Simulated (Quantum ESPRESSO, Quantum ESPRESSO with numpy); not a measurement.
Computed results, one entry a study.

```
Carriers in CdTe
1.0
     0.00000    3.24770    3.24770
     3.24770    0.00000    3.24770
     3.24770    3.24770    0.00000
Cd Te
1 1
Direct
  0.00000 0.00000 0.00000
  0.25000 0.25000 0.25000
# method: DFT PBEsol, scalar-relativistic, plane waves, GBRV ultrasoft pseudopotentials
# program: Quantum ESPRESSO 7.5 and Quantum ESPRESSO with numpy post-processing
# settings of one run: cutoff 40 Ry, 6×6×6 k-mesh, fixed occupations, SCF threshold 1.00e-11 Ry
# cost: 6 runs, 78 s in all on 4 MPI ranks of Arm Neoverse V2, shared host (the runs of this entry)
# notes: The valence top is 3-fold degenerate, so holes have several branches whose masses depend on direction. Spin–orbit coupling, left out here, would split a branch off, which lowers the hole density of states and the p-type Seebeck coefficient. Semilocal functionals usually give gaps that are too small, and light masses that are too light along with them. Spin–orbit coupling is left out, which can shift and split bands of the heavier elements.
# gap: 0.630 eV, direct
# valence-band maximum: Γ
# conduction-band minimum: Γ
# electron masses (mₑ): 0.0531, 0.0531, 0.0531
# hole masses along [100], from the top branch down (mₑ): 0.504, 0.504, 0.0539
# hole masses along [111], from the top branch down (mₑ): 1.09, 1.09, 0.0484
# Seebeck coefficient at 300 K, p-type 1e19 cm⁻³ (x, y, z): 367, 367, 367 µV/K
```

[Launcher and loader lines and one remark on files are left out of these logs.]

[Logs are printed without paths, hosts, clocks, repeated set-up lines and the standing remarks that a program may print on its own settings, such as how far it seeks lower states.]

[Hosts, paths, dates, database ids (printed as entryN), source tags and the programs' standing remarks are cut or masked in the printed files.]
